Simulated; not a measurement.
# Ba on Ru(0001), hcp start, 2x2 cell: work function, bands and core levels, part 4 of 4

Aim: how the adsorbate changes the work function, the valence spectrum and the core levels in Ba on Ru(0001), hcp start, 2x2 cell. Spin–orbit coupling is left out of the bands throughout.

DFT, PBE, plane-wave PAW, scalar-relativistic; PAW set soft_1.

So far, work function, upper face (eV): step 2 (the clean face) 5.03; step 3 (relaxing the atoms) 1.98.

**4. Layer-resolved bands, DOS and potential (continued)**

Sums over each group's atoms; left-over states aren't shared out by site. Site centres, by row:

```
       group  element  shell  occupied states  centre of occupied part (eV)  centre up to the window's top (eV)
   adsorbate       Ba     5s             1.95                        -28.51                              -28.51
   adsorbate       Ba     6s           0.8011                        -1.484                             -0.7971
   adsorbate       Ba     5p            5.865                        -13.79                              -13.79
   adsorbate       Ba     6p           0.0874                        -2.892                              -2.468
     layer 1       Ru     5s            3.274                        -3.783                              -3.414
     layer 1       Ru     4d            28.96                        -2.587                              -2.246
     layer 2       Ru     5s            2.789                        -4.599                              -4.361
     layer 2       Ru     4d            28.41                        -3.183                              -2.831
     layer 3       Ru     5s             2.82                        -4.578                               -4.37
     layer 3       Ru     4d            28.35                        -3.176                              -2.794
other layers       Ru     5s            2.985                        -3.216                              -2.868
other layers       Ru     4d            28.55                        -2.425                              -2.047
```

The spectra weight each projected shell by its atomic cross section (Dirac–Hartree–Slater) and angular factor, for linear light with the analyser at 54.7° from the polarisation. Broadening, on top of any smearing of the DOS itself: a Gaussian of 0.3 eV and a Lorentzian of 0.1 eV plus 0.08 times the binding energy (full widths), Fermi edge at 300 K. Each atom is damped by exp[−depth/(λ cos θ)], θ = 45° from the normal, λ from the universal curve. Curves are cut 10 eV under the photon energy, above any shell that the free atom's threshold puts out of reach, or at the lower edge of the window: 11.2 eV at 21.2 eV, 30 eV at 40.8 eV, 30 eV at 900 eV, 30 eV at 1486.7 eV and 30 eV at 9251.7 eV. A star in tables and legends marks shells that hold the states left over by the projection (1.6 % of the filled ones), a stand-in for orbitals that the files don't project on. Dipole terms alone, which is rough above 3 keV; no background, satellites or final-state effects.

Share of each shell in the spectrum's area (%), by photon energy:

```
shell  21.2 eV  40.8 eV  900 eV  1486.7 eV  9251.7 eV
Ba 5s      0.0      0.1     1.4        1.9       12.7
Ba 5p      0.0      3.8     5.0        7.0       26.6
Ru 5s      0.0      0.1     1.2        1.8       12.6
Ru 4d     99.7     96.0    92.3       89.0       47.0
```

Cross sections used, in Mb an electron:

```
shell  21.2 eV  40.8 eV  900 eV  1486.7 eV  9251.7 eV
Ba 5s        -    0.039  0.0034     0.0014     4.4e-5
Ba 5p        -     0.44  0.0032     0.0014     2.4e-5
Ru 5s    0.017    0.025  5.9e-4     2.4e-4     6.5e-6
Ru 4d      3.8      2.8  0.0049     0.0013     2.5e-6
```

Regions along c: top from 13.4 to 20.5 Å, middle from 10.2 to 13.4 Å, bottom from 3.5 to 10.2 Å.

The largest force component on a free atom is 0.062 eV/Å, so the geometry isn't quite at rest for these settings. At the Fermi level the DOS is 20.52 states/eV a cell, and on the broadened curves Ru 4d holds 88 % of the total there.

**5. Without the dipole correction**

Leaving out the dipole correction shows the spurious field between unlike faces.

File input.yaml:

```yaml
crystal:
  lattice:
    - [5.44, 0.0, 0.0]
    - [2.72, 4.7111781966, 0.0]
    - [0.0, 0.0, 23.67]
  atoms:
    - { symbol: Ba, position: [0.3360866501, 0.3333392026, 0.6952720317] }
    - { symbol: Ru, position: [3.34592e-05, -1.6316e-06, 0.5867635321] }
    - { symbol: Ru, position: [0.5061096832, -0.0123874514, 0.5856740233] }
    - { symbol: Ru, position: [-0.0123930102, 0.5061551259, 0.5857090344] }
    - { symbol: Ru, position: [0.5061479161, 0.5062332887, 0.5856381922] }
    - { symbol: Ru, position: [0.8343524874, 0.3313743942, 0.4969377784] }
    - { symbol: Ru, position: [0.3332669299, 0.3333329265, 0.4978659509] }
    - { symbol: Ru, position: [0.8343312223, 0.8342919126, 0.4969523539] }
    - { symbol: Ru, position: [0.3313725904, 0.8343337296, 0.4969231225] }
    - { symbol: Ru, position: [0.0, 0.0, 0.407266582] }
    - { symbol: Ru, position: [0.5, 0.0, 0.407266582] }
    - { symbol: Ru, position: [0.0, 0.5, 0.407266582] }
    - { symbol: Ru, position: [0.5, 0.5, 0.407266582] }
    - { symbol: Ru, position: [0.833333333, 0.333333333, 0.316856781] }
    - { symbol: Ru, position: [0.333333333, 0.333333333, 0.316856781] }
    - { symbol: Ru, position: [0.833333333, 0.833333333, 0.316856781] }
    - { symbol: Ru, position: [0.333333333, 0.833333333, 0.316856781] }
kpoints:
  mp_grid: { grid: [12, 12, 1] }
scf:
  occupations: { method: fermi_dirac, width: 0.05 }
  n_extra_bands: 17
hamiltonian:
  xc: pbe
  pseudopotentials: { kind: paw, paw: { folder: soft_1 } }
output:
  forces: true
  write_potential: true
  volumetric_format: []
  dos:
    projected:
      site_lists:
        adsorbate: [0]
        layer_1: [1, 2, 3, 4]
        layer_2: [5, 6, 7, 8]
        layer_3: [9, 10, 11, 12]
        other_layers: [13, 14, 15, 16]
    de: 0.05
    e_range: [-30, 12]
    method: { smearing: { sigma: 0.15, scheme: gaussian } }
```

The run is started by

```console
$ dft run input.yaml --threads 8 --pin off --max-ram 40960MiB --backend cuda --events-out ev --progress --plain --runs-dir out
```

Numbers of over 12 decimals in the logs are rounded to 6 here.

The log of the run:

```text
[...]
Crystal: 17 atoms, lattice volume = 606.634 Å³
Basis set: ecut = 420 eV, 11821 PW (Γ), exchange–correlation on 80×80×320 points (8 copies of the dense FFT grid, shifted against one another)
Bands: 150, of which v1, the nominal top of the filled ones, is band 133 counted from 1 (132 counted from 0)
Symmetry: 1 space group operations
[...]
k-points: 74 of 144 (time reversal used)
[...]
SCF iter   1: F=—  HF=-100014.320311 eV  |F-HF|=—  |Δ(HF+E_count)|=         —  Δρ=7.05e-2  dr2=6.01e1  ethr=3.10e-3  ⟨swp⟩=8.4  Hψ=49456  notcnv=0
[...]
SCF iter   6: F=—  HF=-100002.811812 eV  |F-HF|=—  |Δ(HF+E_count)|=   3.17e-3  Δρ=5.20e-4  dr2=3.82e-3  ethr=1.10e-5  ⟨swp⟩=2.5  Hψ=19057  notcnv=0  defer=2
[...]
SCF iter  10: F=—  HF=-100002.812020 eV  |F-HF|=—  |Δ(HF+E_count)|=   2.08e-6  Δρ=8.60e-6  dr2=2.71e-6  ethr=3.47e-9  ⟨swp⟩=2.4  Hψ=17308  notcnv=0  defer=2
[...]
SCF iter  12: F=-100002.812020 eV  HF=-100002.812020 eV  |F-HF|=5.82e-8  |Δ(HF+E_count)|=   1.35e-7  Δρ=2.22e-6  dr2=7.69e-8  ethr=3.76e-11  ⟨swp⟩=17.2  Hψ=119121  notcnv=0
SCF 1 converged in 12 iterations: F = -100002.812020 eV  dr2 = 7.69e-8
[...]
SCF converged after 12 iterations
[...]
```

The job ended after 6.9 s (1 × NVIDIA GB200 with 8 threads of Arm Neoverse V2, shared host; peak memory 1.5 GiB; 29 s of CPU time).

Residual by cycle:

cycle, log10 residual and a bar from the least value:
```
        1        1.8 #############################
        2        1.9 ##############################
        3        0.3 ########################
        4       -0.7 #####################
        5       -1.5 ##################
        6       -2.4 ################
        7       -3.4 ############
        8       -4.7 ########
        9       -5.0 #######
       10       -5.6 #####
       11       -6.3 ###
       12       -7.1
```

The run finished; it serves as a test, and its numbers are not taken as the result.

**6. What came out**

```
work function                                                                 : 1.97 eV (other face 5.06 eV)
change from the clean face                                                    : -3.06 eV
Ru 4d centre of the filled part above −10 eV, from the plotted curve, layer 1 : -2.57 eV
Ru 4d centre of the filled part above −10 eV, from the plotted curve, layer 3 : -3.19 eV
```

The Fermi level of Ba on Ru(0001), hcp start, 2x2 cell lies 1.97 eV (other face 5.06 eV) below the vacuum, a change of -3.06 eV from the clean face. The sign fits the charge transfer: Ba is less electronegative than the metal and gives charge to it, a dipole that lowers the barrier. Only the strongest levels a point were stored, too few to count surface states. After relaxation Ba1 stands 2.59 Å above the top layer, bonded to 3 Ru atoms at 3.06 Å. The bare lower face differs from the lower face of the clean 1×1 slab by 0.02 eV, a measure of the error from mesh and slab. A full set of core levels wasn't obtained in this session. At 21.2 eV the valence spectrum has its highest listed peaks within 10.8 eV at 0.5 eV (Ru 4d), 1.9 eV (Ru 4d) and 4.2 eV (Ru 4d). At 1486.7 eV the valence spectrum has its highest listed peaks within 13 eV at 0.5 eV (Ru 4d), 1.9 eV (Ru 4d) and 4.2 eV (Ru 4d). The shell named is the one with most of the intensity, cross sections included, not always the one with most states there. In the main run, from 1486.7 eV towards hard X-rays the Ru 5s share grows by 11 points, as its cross section falls more slowly with photon energy than those of the shells it gains on. Spin–orbit coupling is left out, which matters for the heavy atoms here. The slab's own atoms span 6.4 Å, so bulk bands appear as a few quantum-well levels, and states of the two faces can mix. The program warns of density or levels in the vacuum in some of these runs, so vacuum levels and energy differences can be a little off.

[Logs are printed without paths, hosts, clocks, repeated set-up lines and the standing remarks that a program may print on its own settings, such as how far it seeks lower states.]

[Hosts, paths, dates, database ids (printed as entryN), source tags and the programs' standing remarks are cut or masked in the printed files.]

[Maps of the electrostatic potential energy from the program leave out the sawtooth potential of an applied field or a dipole correction, so their vacuum need not be flat; work functions include it.]
